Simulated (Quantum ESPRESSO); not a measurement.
# Band extrema and thermoelectric coefficients of AlGaP2 ([001] superlattice of 3 + 3 monolayers, cell built by hand), part 6 of 7

How do electrons and holes move in AlGaP2 ([001] superlattice of 3 + 3 monolayers, cell built by hand)? Find the band edges, their curvature and the transport coefficients against doping.

Quantum ESPRESSO 7.5; DFT PBEsol, scalar-relativistic, plane waves, GBRV ultrasoft pseudopotentials.

So far, gap on the ground-state mesh (eV): step 2 (a first look on a coarse mesh) 1.37; step 3 (relaxing the structure) 1.36. The relaxed cell has a = 3.856, c = 16.326 Å (conventional setting).

The structure was built from a prototype and need not be the compound's stable phase.

**7. Effective masses**

Central differences along 13 directions give the curvature at each extremum. Two step lengths are used, which the caption names.

bands.in reads:

```
&control
  verbosity = 'high'
   calculation = 'bands'
   prefix = 'x'
   outdir = './tmp'
   pseudo_dir = './pseudo'
/
&system
  nbnd = 66
   ibrav = 0
   nat = 12
   ntyp = 3
   ecutwfc = 45.0
   ecutrho = 270.0
   occupations = 'fixed'
/
&electrons
  diago_full_acc = .true.
  diago_thr_init = 1.0d-9
   conv_thr = 1.0d-12
   mixing_beta = 0.7
   electron_maxstep = 100
/
ATOMIC_SPECIES
 Ga     69.7230  Ga.upf
 P      30.9738  P.upf
 Al     26.9815  Al.upf
CELL_PARAMETERS angstrom
     3.855824950    0.000000000    0.000000000
     0.000000000    3.855824950    0.000000000
     0.000000000    0.000000000   16.325855452
ATOMIC_POSITIONS crystal
 Ga     0.000000000   0.000000000   0.834175429
 P      0.000000000   0.500000000   0.917119686
 Ga     0.500000000   0.500000000   0.000000000
 P      0.500000000   0.000000000   0.082880314
 Ga     0.000000000   0.000000000   0.165824571
 P      0.000000000   0.500000000   0.249080110
 Al     0.500000000   0.500000000   0.332520472
 P      0.500000000   0.000000000   0.416225916
 Al     0.000000000   0.000000000   0.500000000
 P      0.000000000   0.500000000   0.583774084
 Al     0.500000000   0.500000000   0.667479528
 P      0.500000000   0.000000000   0.750919890
K_POINTS crystal
 212
   0.000000000  0.000000000 -0.500000000 1
   0.024546944  0.000000000 -0.500000000 1
   0.000000000  0.024546944 -0.500000000 1
   0.000000000  0.000000000 -0.396066376 1
   0.017357311  0.017357311 -0.500000000 1
   0.017357311 -0.017357311 -0.500000000 1
   0.017357311  0.000000000 -0.426507830 1
   0.017357311  0.000000000 -0.573492170 1
      [... 204 more points cut here ...]
```

On the command line:

```sh
> OMP_NUM_THREADS=1 mpirun -n 4 pw.x -nk 4 -in bands.in > bands.out
```

The log of the run:

```text
[banner, memory and clock lines left out]
Program PWSCF v.7.5

     Atomic positions and unit cell read from directory:
     ./tmp/x.save/

     Message from routine setup:
     using ibrav=0 with symmetry is DISCOURAGED, use correct ibrav instead

     G-vector sticks info

     bravais-lattice index     =            0
     lattice parameter (alat)  =       7.2865  a.u.
     unit-cell volume          =    1637.9746 (a.u.)^3
     number of atoms/cell      =           12
     number of atomic types    =            3
     number of electrons       =        96.00
     number of Kohn-Sham states=           66
     kinetic-energy cutoff     =      45.0000  Ry
     charge density cutoff     =     270.0000  Ry
     Exchange-correlation= SLA  PW   PSX  PSC
                           (   1   4  10   8   0   0   0)

     celldm(1)=   7.286453  celldm(2)=   0.000000  celldm(3)=   0.000000
     celldm(4)=   0.000000  celldm(5)=   0.000000  celldm(6)=   0.000000

     crystal axes: (cart. coord. in units of alat)
               a(1) = (   1.000000   0.000000   0.000000 )
               a(2) = (   0.000000   1.000000   0.000000 )
               a(3) = (   0.000000   0.000000   4.234076 )

     reciprocal axes: (cart. coord. in units 2 pi/alat)
               b(1) = (  1.000000  0.000000  0.000000 )
               b(2) = (  0.000000  1.000000  0.000000 )
               b(3) = (  0.000000  0.000000  0.236179 )

     PseudoPot. # 1 for Ga read from file:
     ./pseudo/Ga.upf
     Pseudo is Ultrasoft + core correction, Zval = 19.0
     Using radial grid of  871 points,  6 beta functions with:
                l(1) =   0
                l(2) =   0
                l(3) =   1
                l(4) =   1
                l(5) =   2
                l(6) =   2
     Q(r) pseudized with  8 coefficients,  rinner =    1.250   1.250   1.250
                                                       1.250   1.250

     PseudoPot. # 2 for P  read from file:
     ./pseudo/P.upf
     Pseudo is Ultrasoft + core correction, Zval =  5.0
     Using radial grid of  903 points,  6 beta functions with:
                l(1) =   0
                l(2) =   0
                l(3) =   1
                l(4) =   1
                l(5) =   2
                l(6) =   2
     Q(r) pseudized with  8 coefficients,  rinner =    1.300   1.300   1.300
                                                       1.300   1.300

     PseudoPot. # 3 for Al read from file:
     ./pseudo/Al.upf
     Pseudo is Ultrasoft + core correction, Zval =  3.0
     Using radial grid of  893 points,  3 beta functions with:
                l(1) =   0
                l(2) =   1
                l(3) =   2
     Q(r) pseudized with  8 coefficients,  rinner =    0.900   0.900   0.900
                                                       0.900   0.900

     atomic species   valence    mass     pseudopotential
     Ga               19.00    69.72300     Ga( 1.00)
     P                 5.00    30.97380     P ( 1.00)
     Al                3.00    26.98150     Al( 1.00)

      8 Sym. Ops. (no inversion) found

   Cartesian axes

     site n.     atom                  positions (alat units)
         1        Ga     tau(   1) = (   0.0000000   0.0000000   3.5319621  )
         2        P      tau(   2) = (   0.0000000   0.5000000   3.8831543  )
         3        Ga     tau(   3) = (   0.5000000   0.5000000   0.0000000  )
         4        P      tau(   4) = (   0.5000000   0.0000000   0.3509215  )
         5        Ga     tau(   5) = (   0.0000000   0.0000000   0.7021138  )
         6        P      tau(   6) = (   0.0000000   0.5000000   1.0546241  )
         7        Al     tau(   7) = (   0.5000000   0.5000000   1.4079169  )
         8        P      tau(   8) = (   0.5000000   0.0000000   1.7623321  )
         9        Al     tau(   9) = (   0.0000000   0.0000000   2.1170379  )
        10        P      tau(  10) = (   0.0000000   0.5000000   2.4717438  )
        11        Al     tau(  11) = (   0.5000000   0.5000000   2.8261590  )
        12        P      tau(  12) = (   0.5000000   0.0000000   3.1794518  )

   Crystallographic axes

     site n.     atom                  positions (cryst. coord.)
         1        Ga     tau(   1) = (  0.0000000  0.0000000  0.8341754  )
         2        P      tau(   2) = (  0.0000000  0.5000000  0.9171197  )
         3        Ga     tau(   3) = (  0.5000000  0.5000000  0.0000000  )
         4        P      tau(   4) = (  0.5000000  0.0000000  0.0828803  )
         5        Ga     tau(   5) = (  0.0000000  0.0000000  0.1658246  )
         6        P      tau(   6) = (  0.0000000  0.5000000  0.2490801  )
         7        Al     tau(   7) = (  0.5000000  0.5000000  0.3325205  )
         8        P      tau(   8) = (  0.5000000  0.0000000  0.4162259  )
         9        Al     tau(   9) = (  0.0000000  0.0000000  0.5000000  )
        10        P      tau(  10) = (  0.0000000  0.5000000  0.5837741  )
        11        Al     tau(  11) = (  0.5000000  0.5000000  0.6674795  )
        12        P      tau(  12) = (  0.5000000  0.0000000  0.7509199  )

     number of k points=   212
                       cart. coord. in units 2pi/alat
        k(    1) = (   0.0000000   0.0000000  -0.1180895), wk =   0.0094340
        k(    2) = (   0.0245469   0.0000000  -0.1180895), wk =   0.0094340
        k(    3) = (   0.0000000   0.0245469  -0.1180895), wk =   0.0094340
        k(    4) = (   0.0000000   0.0000000  -0.0935426), wk =   0.0094340
        k(    5) = (   0.0173573   0.0173573  -0.1180895), wk =   0.0094340
        k(    6) = (   0.0173573  -0.0173573  -0.1180895), wk =   0.0094340
        [...]

                       cryst. coord.
        k(    1) = (   0.0000000   0.0000000  -0.5000000), wk =   0.0094340
        k(    2) = (   0.0245469   0.0000000  -0.5000000), wk =   0.0094340
        k(    3) = (   0.0000000   0.0245469  -0.5000000), wk =   0.0094340
        k(    4) = (   0.0000000   0.0000000  -0.3960664), wk =   0.0094340
        k(    5) = (   0.0173573   0.0173573  -0.5000000), wk =   0.0094340
        k(    6) = (   0.0173573  -0.0173573  -0.5000000), wk =   0.0094340
        [...]

     Dense  grid:   122585 G-vectors     FFT dimensions: (  40,  40, 162)

     Smooth grid:    66779 G-vectors     FFT dimensions: (  32,  32, 135)

     Dynamical RAM for                 wfc:       8.41 MB

     Dynamical RAM for     wfc (w. buffer):       8.41 MB

     Dynamical RAM for           str. fact:       5.61 MB

     Dynamical RAM for           local pot:       0.00 MB

     Dynamical RAM for          nlocal pot:      24.08 MB

     Dynamical RAM for                qrad:       3.96 MB

     Dynamical RAM for          rho,v,vnew:      11.54 MB

     Dynamical RAM for           G-vectors:       7.52 MB

     Dynamical RAM for          h,s,v(r/c):       0.80 MB

     Dynamical RAM for          <psi|beta>:       0.19 MB

     Dynamical RAM for                 psi:      16.82 MB

     Dynamical RAM for                hpsi:      16.82 MB

     Dynamical RAM for                spsi:      16.82 MB

     Dynamical RAM for      wfcinit/wfcrot:      16.92 MB

     Dynamical RAM for           addusdens:      91.19 MB

     The potential is recalculated from file :
     ./tmp/x.save/charge-density

     Starting wfcs are   72 randomized atomic wfcs

     Band Structure Calculation
     Davidson diagonalization with overlap

     Computing kpt #:     1  of    53 on this pool

     Computing kpt #:     2  of    53 on this pool

     Computing kpt #:     3  of    53 on this pool

     Computing kpt #:     4  of    53 on this pool

     Computing kpt #:     5  of    53 on this pool

     Computing kpt #:     6  of    53 on this pool

     Computing kpt #:     7  of    53 on this pool

     Computing kpt #:     8  of    53 on this pool

     Computing kpt #:     9  of    53 on this pool

     Computing kpt #:    10  of    53 on this pool

     Computing kpt #:    11  of    53 on this pool

     Computing kpt #:    12  of    53 on this pool

     Computing kpt #:    13  of    53 on this pool

     Computing kpt #:    14  of    53 on this pool

     Computing kpt #:    15  of    53 on this pool

     Computing kpt #:    16  of    53 on this pool

[...]
c_bands:  1 eigenvalues not converged

[...]
Computing kpt #:    46  of    53 on this pool

     Computing kpt #:    47  of    53 on this pool

     Computing kpt #:    48  of    53 on this pool

     Computing kpt #:    49  of    53 on this pool

     Computing kpt #:    50  of    53 on this pool

     Computing kpt #:    51  of    53 on this pool

     Computing kpt #:    52  of    53 on this pool

     Computing kpt #:    53  of    53 on this pool

     ethr =  1.00E-09,  avg # of iterations = 46.5

     End of band structure calculation

          k = 0.0000 0.0000-0.1181 (  8362 PWs)   bands (ev):

   -87.3082 -87.3081 -87.3071 -87.3071 -87.3043 -87.3043 -87.2882 -87.2858
   -87.2858  -8.0473  -8.0148  -7.9594  -7.9330  -7.9330  -7.9168  -7.9168
    -7.8814  -7.8814  -7.8732  -7.8651  -7.8396  -7.8372  -7.8341  -7.8126
    -5.8027  -5.4769  -4.7911  -4.6669  -3.4500  -3.2878   0.4268   1.0012
     2.9193   3.1697   3.9427   3.9427   4.0496   4.0496   4.7676   4.7676
     4.8530   4.8530   5.4064   5.8199   5.9085   5.9085   6.1902   6.1902
     7.7238   8.0582   8.4629   8.5015   8.7922   8.7999   9.2756   9.7684
    10.0979  10.1820  10.2259  10.2311  10.8157  10.8157  10.9984  10.9984
    13.1093  13.1093

          k = 0.0245 0.0000-0.1181 (  8356 PWs)   bands (ev):

   -87.3082 -87.3081 -87.3071 -87.3070 -87.3043 -87.3043 -87.2882 -87.2858
   -87.2857  -8.0472  -8.0147  -7.9594  -7.9334  -7.9330  -7.9169  -7.9168
    -7.8817  -7.8815  -7.8730  -7.8650  -7.8395  -7.8373  -7.8341  -7.8126
    -5.7976  -5.4722  -4.7870  -4.6628  -3.4481  -3.2859   0.4263   1.0015
     2.9030   3.1508   3.9162   3.9469   4.0225   4.0533   4.7614   4.7705
     4.8442   4.8557   5.3648   5.6824   5.9086   6.0101   6.1895   6.1924
     7.7492   8.0832   8.4874   8.5256   8.8151   8.8245   9.2808   9.7645
    10.1175  10.1958  10.2374  10.2521  10.8175  10.8361  11.0000  11.0074
    13.0343  13.0940

          k = 0.0000 0.0245-0.1181 (  8356 PWs)   bands (ev):

[...]
13.0343  13.0940

          k = 0.0000 0.0000-0.0935 (  8346 PWs)   bands (ev):

[...]
12.9020  12.9020

     [... levels at further points cut ...]
          k = 0.0106-0.0106-0.0106 (  8307 PWs)   bands (ev):

   -87.3081 -87.3080 -87.3070 -87.3070 -87.3042 -87.3042 -87.2881 -87.2857
   -87.2856  -8.0473  -8.0147  -7.9594  -7.9332  -7.9330  -7.9168  -7.9168
    -7.8815  -7.8815  -7.8731  -7.8650  -7.8396  -7.8372  -7.8341  -7.8126
    -5.8234  -5.3111  -5.1737  -4.1247  -3.9957  -3.0161   0.1805   1.6982
     1.9207   3.8750   3.8760   4.2139   4.2759   4.2810   4.3468   4.3548
     4.4454   5.3586   5.3739   5.4775   5.4937   6.3273   6.3518   6.3534
     7.7480   8.1241   8.2543   8.4180   8.7529   9.1200   9.2785   9.4720
     9.5965  10.4438  10.4773  10.4930  10.5217  10.5587  11.8076  11.8137
    12.0175  12.0195

     XML data file, pseudopotentials, collected wavefunctions
```

Run time: 21 min. Hardware: 4 MPI ranks of Arm Neoverse N1, shared host; peak memory 0.17 GiB.

This step gave:

| Item | Value |
| --- | --- |
| gap | 1.364 eV |
| least direct gap at the extrema | 1.379 eV |

Principal masses from central differences at 0.008 and 0.03 1/Å; none where several bands meet, where no mass tensor could be fitted or where the gap at the point is too small for a parabola; 0.04 and 0.08 1/Å away from Γ, extrapolated to zero step, since the plane-wave count jumps with k. Band extrema:

| band | point | k1 | k2 | k3 | valleys in the zone | degeneracy | E - E_VBM (eV) | direct gap there (eV) | m1 (m_e) | m2 (m_e) | m3 (m_e) | DOS mass of one valley (m_e) | conductivity mass (m_e) | non-parabolicity (1/eV) |
| --- | --- | --- | --- | --- | --- | --- | --- | --- | --- | --- | --- | --- | --- | --- |
| conduction | Z | 0 | 0 | -0.5 | 1 | 1 | 1.364 | 1.534 | 0.235 | 0.235 | 5.77 | 0.682 | 0.345 | - |
| conduction | M | -0.5 | -0.5 | 0 | 1 | 2 | 1.411 | 3.853 | - | - | - | - | - | - |
| conduction | R | 0 | -0.5 | -0.5 | 2 | 1 | 1.923 | 2.878 | 0.143 | 0.22 | 0.402 | 0.233 | 0.214 | - |
| valence | Γ | 0 | 0 | 0 | 1 | 2 | 0 | 1.379 | - | - | - | - | - | - |

Cartesian directions of the cell. Directional masses, by row:

| band | point | branch from the edge | offset from the edge (eV) | m along 100 (m_e) | m along 010 (m_e) | m along 001 (m_e) | m along 110 (m_e) | m along 101 (m_e) | m along 011 (m_e) | m along 111 (m_e) |
| --- | --- | --- | --- | --- | --- | --- | --- | --- | --- | --- |
| conduction | Z | 1 | 0 | 0.235 | 0.235 | 5.86 | 0.234 | 0.451 | 0.451 | 0.345 |
| conduction | M | 1 | 0 | 0.443 | 0.443 | 0.255 | 1.35 | 0.325 | 0.325 | 0.556 |
| conduction | M | 2 | 0 | 0.399 | 0.399 | 0.255 | 0.249 | 0.312 | 0.312 | 0.252 |
| conduction | R | 1 | 0 | 0.143 | 0.4 | 0.22 | 0.21 | 0.173 | 0.286 | 0.214 |
| valence | Γ | 1 | 0 | 3.73 | 3.73 | 0.503 | 0.425 | 0.89 | 0.89 | 0.449 |
| valence | Γ | 2 | 0 | 0.119 | 0.119 | 0.503 | 0.158 | 0.206 | 0.206 | 0.219 |
| valence | Γ | 3 | 0.0109 | 0.464 | 0.464 | 0.158 | 0.466 | 0.218 | 0.218 | 0.26 |

Band alignment, in eV, zero at the valence-band maximum:

|  | energy (eV) |
| --- | --- |
| conduction Z | 1.36 |
| conduction M | 1.41 |
| conduction M | 1.41 |
| conduction R | 1.92 |
| valence Γ | 0.00 |
| valence Γ | 0.00 |
| valence Γ | -0.01 |

The refined gap is 1.364 eV, within a few meV of the value on the ground-state mesh.

(Continued in part 7 of 7.)

[Launcher and loader lines and one remark on files are left out of these logs.]

[Logs are printed without paths, hosts, clocks, repeated set-up lines and the standing remarks that a program may print on its own settings, such as how far it seeks lower states.]

[Hosts, paths, dates, database ids (printed as entryN), source tags and the programs' standing remarks are cut or masked in the printed files.]
